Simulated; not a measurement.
**linear Y chain under tension and compression**

Wanted: energy, moment and open channels of the linear Y chain from 12 % compression to 30 % stretch.

Calculated with an electronic-structure code; DFT PBE, plane waves, PAW; relaxation of a chain's period, in the first sound run; inputs show where later runs differ.

**1. The starting structure**

The cell holds 1 atom: 1 Y. Cell: a = 12.000 Å, b = 12.000 Å, c = 3.534 Å, α = 90.0°, β = 90.0°, γ = 90.0°. Vacuum lies along a and b. The structure's axis is c.

Structure file:

```cif
data_structure
_symmetry_space_group_name_H-M 'P 1'
_symmetry_Int_Tables_number 1
_cell_length_a 12.0000
_cell_length_b 12.0000
_cell_length_c 3.5340
_cell_angle_alpha 90.000
_cell_angle_beta 90.000
_cell_angle_gamma 90.000
_cell_volume 508.90
loop_
_atom_site_label
_atom_site_type_symbol
_atom_site_fract_x
_atom_site_fract_y
_atom_site_fract_z
_atom_site_occupancy
Y1 Y 0.50000 0.50000 0.00000 1
```

**2. Relaxation of atoms and period**

Band widths follow the bond lengths, so the chain is relaxed first. The atoms and the third cell vector are free; the box across stays fixed as vacuum. Moments are seeded so that a magnetic state can form if it lies lower. A Fermi-Dirac smearing is set since the result may be a metal. The pressure printed is a third of the stress's trace over the whole box, vacuum included; only the stress along the axis is relaxed.

Input file input.yaml:

```yaml
crystal:
  lattice:
    - [12.0, 0.0, 0.0]
    - [0.0, 12.0, 0.0]
    - [0.0, 0.0, 3.534]
  atoms:
    - { symbol: "Y", position: [0.5, 0.5, 0.0], spin: 1.0 }
magnetization:
  spin_polarized: true
kpoints:
  mp_grid: { grid: [1, 1, 23] }
scf:
  occupations: { method: fermi_dirac, width: 0.05 }
hamiltonian:
  xc: pbe
relax:
  cell: { fix: [a, b, alpha, beta, gamma] }
  max_steps: 60
```

Command:

```sh
$ dft run input.yaml --threads 8 --pin off --max-ram 16384MiB --backend cpu --events-out ev --progress --plain --runs-dir out
```

Numbers of over 12 decimals in the logs are rounded to 6 here.

Log:

```text
Engine: dft, aarch64-unknown-linux-gnu
Pseudopotentials: kind: paw
Pseudopotential: Y, paw, valence charge 11, recommended cutoff 420 eV (normal), Y.paw
Functional definition: PBE
  parameter kappa = 0.804
  parameter beta = 0.066725
  exchange = pbe_x(kappa = kappa, mu = beta*pi^2/3)
  correlation = pbe_c(beta = beta)
Crystal: 1 atoms, lattice volume = 508.896 Å³
Basis set: ecut = 420 eV, 9891 PW (Γ), exchange–correlation on 162×162×48 points (8 copies of the dense FFT grid, shifted against one another)
Bands: 10, of which v1, the nominal top of the filled ones, is band 6 counted from 1 (5 counted from 0)
Symmetry: 16 space group operations
Space group: P4/mmm (ITA 123), of the structure as read, at distance tolerance 8.0e-5 Å
Magnetic group: BNS 123.339 (UNI 999), of the structure as read, at distance tolerance 8.0e-5 Å
k-points: 12 of 23
Non-local potential: Y, projectors of the file, l = 0: 3, l = 1: 2, l = 2: 2, l = 3: 1
PAW form: soft (Blöchl's): semilocal exchange-correlation on the pseudo side does not see the compensation charge
PAW one-centre angular grid: Y, 590 points (default); XC on 64 Gauss nodes
Initial density: superposition of atomic densities (neutral atoms: chi_scale 0, normalization atom)
Starting moments: Σ|m| = 1 μB on 1 of 1 site
Initial wavefunctions: pseudopotential atomic-orbital guess
Functional: x = pbe(κ = 0.804, μ = 0.219515), c = pbe(β = 0.066725)
SCF iter   1: F=—  HF=-3845.651844 eV  |F-HF|=—  |Δ(HF+E_count)|=         —  Δρ=5.91e-3 (↑5.91e-3 ↓3.14e-3)  dr2=1.01e0  dr2_m=1.77e-2  M=1.183 μB ∫|m|=1.183 μB  β_m=0.30  ethr=3.10e-3  ⟨swp⟩=5.5  Hψ=1552  notcnv=0
Mixer restart at iter 1: flushing history
preconditioner: auto → LDOS  [metal: Δε(μ)=0.016 eV  Ē_g=1.823 eV  σ=0.050 eV  W_gap=0.08  n_scr=20 (ndim 8)  ℏωp=2.9 eV  f_vac=0.722  D(μ)=3.87/eV (n_scr^D=20)]
spin=Collinear: LDOS preconditioning applied to the charge; magnetization (m = ρ↑ − ρ↓) channel mixes plain (no charge-response kernel on spin).
SCF iter   2: F=—  HF=-3845.588464 eV  |F-HF|=—  |Δ(HF+E_count)|=   6.34e-2  Δρ=4.48e-3 (↑4.48e-3 ↓2.19e-3)  dr2=5.78e-1  dr2_m=1.18e-2  M=1.267 μB ∫|m|=1.267 μB  β_m=0.65  ethr=3.10e-3  ⟨swp⟩=1.5  Hψ=460  notcnv=0
SCF iter   3: F=—  HF=-3845.526864 eV  |F-HF|=—  |Δ(HF+E_count)|=   6.16e-2  Δρ=1.20e-3 (↑1.20e-3 ↓1.11e-3)  dr2=1.61e-2  dr2_m=1.36e-3  M=1.534 μB ∫|m|=1.534 μB  β_m=0.82  ethr=3.10e-3  ⟨swp⟩=5.6  Hψ=2378  notcnv=0
automatic band count: the SCF goes on with 14 bands, as 10 were too few: the levels above may hold too much charge
SCF iter   4: F=—  HF=-3845.565015 eV  |F-HF|=—  |Δ(HF+E_count)|=         —  Δρ=3.41e-4 (↑3.41e-4 ↓2.92e-4)  dr2=5.11e-3  dr2_m=2.83e-5  M=1.578 μB ∫|m|=1.578 μB  β_m=0.82  ethr=1.46e-4  ⟨swp⟩=2.5  Hψ=801  notcnv=0  defer=5
SCF iter   5: F=—  HF=-3845.565316 eV  |F-HF|=—  |Δ(HF+E_count)|=   3.01e-4  Δρ=1.77e-4 (↑1.10e-4 ↓1.77e-4)  dr2=2.64e-4  dr2_m=7.13e-5  M=1.585 μB ∫|m|=1.585 μB  β_m=0.91  ethr=4.65e-5  ⟨swp⟩=2.1  Hψ=550  notcnv=0  defer=5
SCF iter   6: F=—  HF=-3845.565861 eV  |F-HF|=—  |Δ(HF+E_count)|=   5.45e-4  Δρ=6.68e-5 (↑6.68e-5 ↓5.68e-5)  dr2=1.31e-5  dr2_m=1.60e-5  M=1.578 μB ∫|m|=1.578 μB  β_m=0.96  ethr=2.40e-6  ⟨swp⟩=2.5  Hψ=615  notcnv=0  defer=5
SCF iter   7: F=—  HF=-3845.565983 eV  |F-HF|=—  |Δ(HF+E_count)|=   1.22e-4  Δρ=1.58e-5 (↑1.58e-5 ↓1.56e-5)  dr2=2.01e-6  dr2_m=7.28e-7  M=1.574 μB ∫|m|=1.574 μB  β_m=0.96  ethr=1.19e-7  ⟨swp⟩=2.4  Hψ=642  notcnv=0  defer=5
SCF iter   8: F=—  HF=-3845.565987 eV  |F-HF|=—  |Δ(HF+E_count)|=   3.88e-6  Δρ=6.42e-6 (↑5.95e-6 ↓6.42e-6)  dr2=3.02e-7  dr2_m=1.56e-7  M=1.574 μB ∫|m|=1.574 μB  β_m=0.98  ethr=1.83e-8  ⟨swp⟩=2.1  Hψ=439  notcnv=0  defer=5
SCF iter   9: F=—  HF=-3845.565989 eV  |F-HF|=—  |Δ(HF+E_count)|=   1.73e-6  Δρ=2.29e-6 (↑1.52e-6 ↓2.29e-6)  dr2=4.52e-8  dr2_m=1.47e-8  M=1.575 μB ∫|m|=1.575 μB  β_m=0.99  ethr=2.75e-9  ⟨swp⟩=2.4  Hψ=520  notcnv=0  defer=5
SCF iter  10: F=—  HF=-3845.565989 eV  |F-HF|=—  |Δ(HF+E_count)|=   1.42e-7  Δρ=6.71e-7 (↑6.71e-7 ↓5.50e-7)  dr2=2.99e-9  dr2_m=1.17e-9  M=1.575 μB ∫|m|=1.575 μB  β_m=0.97  ethr=4.11e-10  ⟨swp⟩=2.0  Hψ=481  notcnv=0  defer=5
SCF iter  11: F=-3845.565989 eV  HF=-3845.565989 eV  |F-HF|=1.51e-10  |Δ(HF+E_count)|=   5.45e-9  Δρ=1.03e-7 (↑1.03e-7 ↓7.62e-8)  dr2=8.07e-11  dr2_m=2.02e-11  M=1.575 μB ∫|m|=1.575 μB  ethr=2.71e-11  ⟨swp⟩=1.7  Hψ=912  notcnv=0
SCF 1 converged in 11 iterations: F = -3845.565989 eV  dr2 = 8.07e-11
  greatest PAW one-centre occupation: 0.994 electrons in one spin orbital (limit 2), on the Y atom at site 0 (counted from 0), in its partial waves of l = 0
relax step   1: F+E_penalty+E_count = -3845.56598877 eV  Δ(F+E_penalty+E_count) = +0.000e0 eV  max|allowed force component| = 0.000e0 eV/Å  Δτ_max = 0.0000 Å  P = -0.218 GPa  Ω = 508.896 Å³  fix = [a, b, alpha, beta, gamma]  reactions: a -0.003, b -0.003 GPa  (11 SCF iters, dr2 threshold 1.00e-7 eV, accepted)
Crystal: 1 atoms, lattice volume = 499.214 Å³
Basis set: ecut = 420 eV, 9779 PW (Γ), exchange–correlation on 162×162×48 points (8 copies of the dense FFT grid, shifted against one another)
Bands: 14, of which v1, the nominal top of the filled ones, is band 6 counted from 1 (5 counted from 0)
Initial density: handed on by an earlier stage of this run
Starting moments: Σ|m| = 1 μB on 1 of 1 site; this step starts from the density that it was given
Initial wavefunctions: those handed on with the density
iter 1 solved again at ethr=1.61e-5 eV; its pass at ethr=3.10e-3 eV (dr2=1.77e-3 eV) is discarded
SCF iter   1: F=—  HF=-3845.602087 eV  |F-HF|=—  |Δ(HF+E_count)|=         —  Δρ=3.33e-4 (↑3.33e-4 ↓1.49e-4)  dr2=1.85e-3  dr2_m=1.25e-4  M=1.592 μB ∫|m|=1.592 μB  β_m=0.65  ethr=1.61e-5  ⟨swp⟩=1.2  Hψ=2042  notcnv=0
preconditioner: auto → LDOS  [metal: Δε(μ)=0.091 eV  Ē_g=2.959 eV  σ=0.050 eV  W_gap=0.40  n_scr=12 (ndim 8)  ℏωp=2.9 eV  f_vac=0.733  D(μ)=2.43/eV (n_scr^D=8)]
spin=Collinear: LDOS preconditioning applied to the charge; magnetization (m = ρ↑ − ρ↓) channel mixes plain (no charge-response kernel on spin).
SCF iter   2: F=—  HF=-3845.603080 eV  |F-HF|=—  |Δ(HF+E_count)|=   9.93e-4  Δρ=1.95e-4 (↑1.95e-4 ↓8.53e-5)  dr2=4.52e-4  dr2_m=4.96e-5  M=1.609 μB ∫|m|=1.609 μB  β_m=0.65  ethr=1.61e-5  ⟨swp⟩=2.2  Hψ=526  notcnv=0
SCF iter   3: F=—  HF=-3845.603320 eV  |F-HF|=—  |Δ(HF+E_count)|=   2.40e-4  Δρ=7.41e-5 (↑7.41e-5 ↓6.27e-5)  dr2=4.14e-5  dr2_m=1.06e-5  M=1.626 μB ∫|m|=1.626 μB  β_m=0.82  ethr=4.11e-6  ⟨swp⟩=2.3  Hψ=535  notcnv=0
[...]
SCF iter  49: F=—  HF=-3845.717853 eV  |F-HF|=—  |Δ(HF+E_count)|=   1.14e-5  Δρ=6.68e-6 (↑6.68e-6 ↓2.72e-6)  dr2=1.06e-7  dr2_m=6.80e-8  M=0.126 μB ∫|m|=0.126 μB  β_m=0.04  ethr=1.28e-11  ⟨swp⟩=5.8  Hψ=875  notcnv=0
SCF iter  50: F=—  HF=-3845.717857 eV  |F-HF|=—  |Δ(HF+E_count)|=   4.33e-6  Δρ=9.49e-6 (↑9.49e-6 ↓3.24e-6)  dr2=2.17e-7  dr2_m=1.25e-7  M=0.111 μB ∫|m|=0.111 μB  β_m=0.01  ethr=1.28e-11  ⟨swp⟩=5.2  Hψ=797  notcnv=0
SCF iter  51: F=—  HF=-3845.717851 eV  |F-HF|=—  |Δ(HF+E_count)|=   6.51e-6  Δρ=6.17e-6 (↑6.17e-6 ↓1.92e-6)  dr2=9.87e-8  dr2_m=5.03e-8  M=0.135 μB ∫|m|=0.135 μB  β_m=0.01  ethr=1.28e-11  ⟨swp⟩=5.7  Hψ=845  notcnv=0
SCF iter  52: F=—  HF=-3845.717865 eV  |F-HF|=—  |Δ(HF+E_count)|=   1.45e-5  Δρ=1.48e-5 (↑1.48e-5 ↓4.81e-6)  dr2=6.11e-7  dr2_m=2.56e-7  M=0.092 μB ∫|m|=0.092 μB  β_m=0.02  ethr=1.28e-11  ⟨swp⟩=5.9  Hψ=887  notcnv=0  recentre
SCF iter  53: F=—  HF=-3845.717866 eV  |F-HF|=—  |Δ(HF+E_count)|=   1.16e-6  Δρ=1.85e-5 (↑1.85e-5 ↓5.47e-6)  dr2=1.28e-6  dr2_m=3.07e-7  M=0.089 μB ∫|m|=0.089 μB  β_m=0.02  ethr=1.28e-11  ⟨swp⟩=3.9  Hψ=747  notcnv=0
SCF iter  54: F=—  HF=-3845.717882 eV  |F-HF|=—  |Δ(HF+E_count)|=   1.54e-5  Δρ=2.96e-5 (↑2.96e-5 ↓1.11e-5)  dr2=4.42e-6  dr2_m=4.68e-7  M=0.062 μB ∫|m|=0.062 μB  β_m=0.01  ethr=1.28e-11  ⟨swp⟩=6.0  Hψ=852  notcnv=0  recentre
SCF iter  55: F=—  HF=-3845.717856 eV  |F-HF|=—  |Δ(HF+E_count)|=   2.61e-5  Δρ=8.23e-6 (↑8.23e-6 ↓3.25e-6)  dr2=1.39e-7  dr2_m=1.07e-7  M=0.116 μB ∫|m|=0.116 μB  β_m=0.01  ethr=1.28e-11  ⟨swp⟩=5.8  Hψ=971  notcnv=0
SCF iter  56: F=—  HF=-3845.717871 eV  |F-HF|=—  |Δ(HF+E_count)|=   1.59e-5  Δρ=2.12e-5 (↑2.12e-5 ↓6.50e-6)  dr2=1.77e-6  dr2_m=3.77e-7  M=0.079 μB ∫|m|=0.079 μB  ethr=1.28e-11  ⟨swp⟩=1.0  Hψ=1359  notcnv=0
Mixer restart at iter 56: flushing history
iteration 56: the SCF's residuals had fallen too slowly under its mixing. It goes on by minimising its free energy, and can end on another state than longer mixing would; under `scf.algorithm: density_mixing` no SCF does so, but by `scf.convergence.dm_fallback`
SCF iter  57: F=—  HF=-3845.717880 eV  |F-HF|=—  |Δ(HF+E_count)|=   8.16e-6  Δρ=7.95e-6 (↑7.95e-6 ↓7.03e-6)  dr2=3.30e-8  dr2_m=2.17e-7  M=0.067 μB ∫|m|=0.067 μB  ethr=1.28e-11  ⟨swp⟩=3.4  Hψ=2937  notcnv=0
SCF iter  58: F=—  HF=-3845.717910 eV  |F-HF|=—  |Δ(HF+E_count)|=   3.07e-5  Δρ=7.21e-6 (↑7.21e-6 ↓7.01e-6)  dr2=1.07e-6  dr2_m=4.34e-9  M=0.004 μB ∫|m|=0.004 μB  ethr=1.28e-11  ⟨swp⟩=3.7  Hψ=1999  notcnv=0
SCF iter  59: F=—  HF=-3845.717910 eV  |F-HF|=—  |Δ(HF+E_count)|=   3.30e-7  Δρ=1.28e-6 (↑1.28e-6 ↓1.18e-6)  dr2=1.76e-8  dr2_m=1.80e-9  M=0.004 μB ∫|m|=0.004 μB  ethr=1.28e-11  ⟨swp⟩=2.5  Hψ=1383  notcnv=0
SCF iter  60: F=—  HF=-3845.717910 eV  |F-HF|=—  |Δ(HF+E_count)|=   6.64e-8  Δρ=6.52e-7 (↑4.24e-7 ↓6.52e-7)  dr2=8.04e-10  dr2_m=1.07e-9  M=0.003 μB ∫|m|=0.003 μB  ethr=1.28e-11  ⟨swp⟩=2.2  Hψ=1326  notcnv=0
SCF iter  61: F=—  HF=-3845.717910 eV  |F-HF|=—  |Δ(HF+E_count)|=   7.23e-8  Δρ=4.19e-7 (↑3.84e-7 ↓4.19e-7)  dr2=2.07e-9  dr2_m=9.14e-11  M=0.001 μB ∫|m|=0.001 μB  ethr=7.31e-12  ⟨swp⟩=2.2  Hψ=1376  notcnv=0
SCF iter  62: F=—  HF=-3845.717910 eV  |F-HF|=—  |Δ(HF+E_count)|=   4.18e-9  Δρ=9.43e-8 (↑9.43e-8 ↓9.09e-8)  dr2=1.48e-10  dr2_m=1.74e-12  M=0.000 μB ∫|m|=0.000 μB  ethr=7.31e-12  ⟨swp⟩=1.5  Hψ=1051  notcnv=0
SCF iter  63: F=—  HF=-3845.717910 eV  |F-HF|=—  |Δ(HF+E_count)|=  1.36e-11  Δρ=2.05e-8 (↑1.85e-8 ↓2.05e-8)  dr2=4.93e-12  dr2_m=5.64e-13  M=0.000 μB ∫|m|=0.000 μB  ethr=1.00e-12  ⟨swp⟩=4.5  Hψ=1365  notcnv=0
SCF iter  64: F=-3845.717910 eV  HF=-3845.717910 eV  |F-HF|=1.36e-12  |Δ(HF+E_count)|=  2.41e-11  Δρ=6.53e-9 (↑6.53e-9 ↓5.73e-9)  dr2=2.42e-13  dr2_m=1.28e-13  M=0.000 μB ∫|m|=0.000 μB  ethr=1.00e-12  ⟨swp⟩=4.5  Hψ=1288  notcnv=0
SCF iter  65: F=-3845.717910 eV  HF=-3845.717910 eV  |F-HF|=4.55e-13  |Δ(HF+E_count)|=  4.55e-13  Δρ=6.53e-9 (↑6.53e-9 ↓5.73e-9)  dr2=2.42e-13  dr2_m=1.28e-13  M=0.000 μB ∫|m|=0.000 μB  ethr=1.00e-12  ⟨swp⟩=4.0  Hψ=1159  notcnv=0
SCF 6 converged in 65 iterations: F = -3845.717910 eV  dr2 = 2.42e-13
relax step   6: F+E_penalty+E_count = -3845.71791005 eV  Δ(F+E_penalty+E_count) = +1.287e-5 eV  max|allowed force component| = 0.000e0 eV/Å  Δτ_max = 0.0000 Å  P = -0.006 GPa  Ω = 433.815 Å³  fix = [a, b, alpha, beta, gamma]  reactions: a -0.004, b -0.004 GPa  stress off target by 7.82e-3 GPa on what of the cell is left free  SCF on the basis re-selected at this cell (its energy is not comparable with the rows above)  (65 SCF iters)
basis re-selected at this cell: Δ(F+E_penalty+E_count) = +1.287e-5 eV, ΔP = -0.003 GPa vs the last step (what re-selecting the basis moved, of the pressure what is left beyond the Pulay correction that the steps carried, after the strain that the cell walked since its last selection, with what the two solves' SCF thresholds leave and, on support functions, any second-order correction that the steps lacked; it is no measure of the basis error at this ecutwfc). This SCF's stress stands 7.82e-3 GPa from its target on what of the cell is left free (relax.cell.stress_tol is 5.00e-2 GPa) and its largest allowed force component is 0.00e0 eV/Å (relax.f_tol is 1.00e-2 eV/Å): [rest of the remark cut]
SCF converged after 65 iterations
Stability not told: the SCF's own minimisation came to no verdict on its close; the lowest value that the minimisation read is 4.1e-2 (residual 2.8e-4): no lower mode is shown, and none is ruled out
Magnetization: 0.0000 μB (5.5000 up, 5.5000 down)
Absolute magnetization: 0.0000 μB (∫|ρ↑−ρ↓|, with the PAW one-centre terms)
Spin contamination: 0.0000 ħ² per cell (⟨S²⟩ above its minimum at these occupations)
Per-site moments (μB) at R_I (Å): [(1.5738747427485498e-5, 1.242699)]
Free energy (F): -3845.717910 eV
Harris-Foulkes:  -3845.717910 eV  (|F-HF|=4.55e-13)
Internal energy: -3845.695368 eV  (E = F + TS)
E sigma→0 (E₀):  -3845.706639 eV
Entropy (-TS):   -0.022542 eV (-22.542 meV/atom)
Fermi energy:    -1.840642 eV
--- Per-component energies (eV) ---
  E_band       = -250.792843
  E_kinetic    = 304.539349
  E_local      = -2001.501109  (includes V_loc(G=0)·N_el)
  E_nonlocal   = 51.331820
  E_hartree    = 822.110994
  E_xc         = -170.920943
  E_vxc        = -195.826867  (∫ρ·V_xc dr)
  E_paw        = -2825.598366  (= ΣΔE_a)
  E_vpaw       = -53.558049  (= ΣTr[D̂ρ^β])
  E_aug_tail   = 0.000003  (compensation charges beyond the density's cutoff)
  E_ewald      = -25.657116
  E_smearing   = -0.022542  (= −TS)
  E_closure    = -0.000000  (closes the sum)
  Σ components = -3845.717910   (vs F -3845.717910, Δ=0.00e0)
--- Forces (eV/Å), atoms counted from 1 ---
  atom   1  Y      0.00000000     0.00000000     0.00000000
  max |Σ_I F_I| component: 6.31e-30 eV/Å
--- Stress (GPa, compression-positive) ---
       -0.004413       0.000000       0.000000
        0.000000      -0.004413       0.000000
        0.000000       0.000000      -0.007815
  P = ⅓ Tr σ = -0.0055 GPa (-0.055 kbar)
--- Band table (eV; the first three rows and the last of 24) ---
  k-point 0 ↑: bands = [... 2 lower, -25.5631, -24.4713, -4.2281, -1.9814, -1.2797, -1.2721, -1.0726, -1.0726, ... 4 higher]
  k-point 1 ↑: bands = [... 2 lower, -25.5602, -24.4971, -4.1648, -1.9316, -1.2582, -1.2508, -1.0710, -1.0710, ... 4 higher]
  k-point 2 ↑: bands = [... 2 lower, -25.5518, -24.5722, -3.9812, -1.7801, -1.1944, -1.1873, -1.0728, -1.0728, ... 4 higher]
  k-point 11 ↓: bands = [... 2 lower, -25.4061, -25.4061, -2.3655, -2.3655, -0.1855, 0.2401, 0.2404, 0.7018, ... 4 higher]
--- Relaxed structure (5 steps of the walk, 5 accepted, 1 SCFs on fresh bases) ---
  F+E_penalty+E_count = -3845.71791005 eV   max|allowed force component| = 0.000e0 eV/Å   (the final SCF, on the basis selected at the relaxed cell)
  cell:  # Å, volume = 433.8148 Å³
    - [12.0, 0.0, 0.0]
    - [0.0, 12.0, 0.0]
    - [0.0, 0.0, 3.012603]
  atoms:
    - { symbol: Y, position: [0.5, 0.5, 0.0] }
```

Run time: 55 s. Hardware: 8 threads of Arm Neoverse V1, shared host; peak memory 0.96 GiB.

The steps of the relaxation:

| step | energy less that of the first step (eV) | largest force component (eV/Å) | pressure (GPa) | volume (Å³) |
| --- | --- | --- | --- | --- |
| 1 | 0.0000 | 0.0000 | -0.22 | 508.90 |
| 2 | -0.0374 | 0.0000 | -0.20 | 499.21 |
| 3 | -0.1040 | 0.0000 | -0.08 | 474.41 |
| 4 | -0.1212 | 0.0000 | -0.11 | 458.62 |
| 5 | -0.1519 | 0.0000 | 0.00 | 433.81 |
| 6* | -0.1519 | 0.0000 | -0.01 | 433.81 |

Relaxation steps marked * repeat the geometry before them on a plane-wave basis chosen anew for their cell, so energy and pressure can jump there.

| cell as run | before | after | change |
| --- | --- | --- | --- |
| c (Å) | 3.534 | 3.013 | -14.8 % |

The relaxed structure:

```xyz
1
Lattice="12.0000 0.0000 0.0000 0.0000 12.0000 0.0000 0.0000 0.0000 3.0126" Properties=species:S:1:pos:R:3
Y     6.0000    6.0000    0.0000
```

Numbers from this step:

```yaml
energy_at_zero_smearing: -3845.7066 eV
cell_length_along_the_wire: 3.013 Å
```

The cell's length comes to 3.013 Å with no moment. That is -15 % against the start, more than a small adjustment.

The cell shrank by 14.8 % in its periodic edges.

[end of part 1 of 3]

[Logs are printed without paths, hosts, clocks, repeated set-up lines and the standing remarks that a program may print on its own settings, such as how far it seeks lower states.]

[Hosts, paths, dates, database ids (printed as entryN), source tags and the programs' standing remarks are cut or masked in the printed files.]
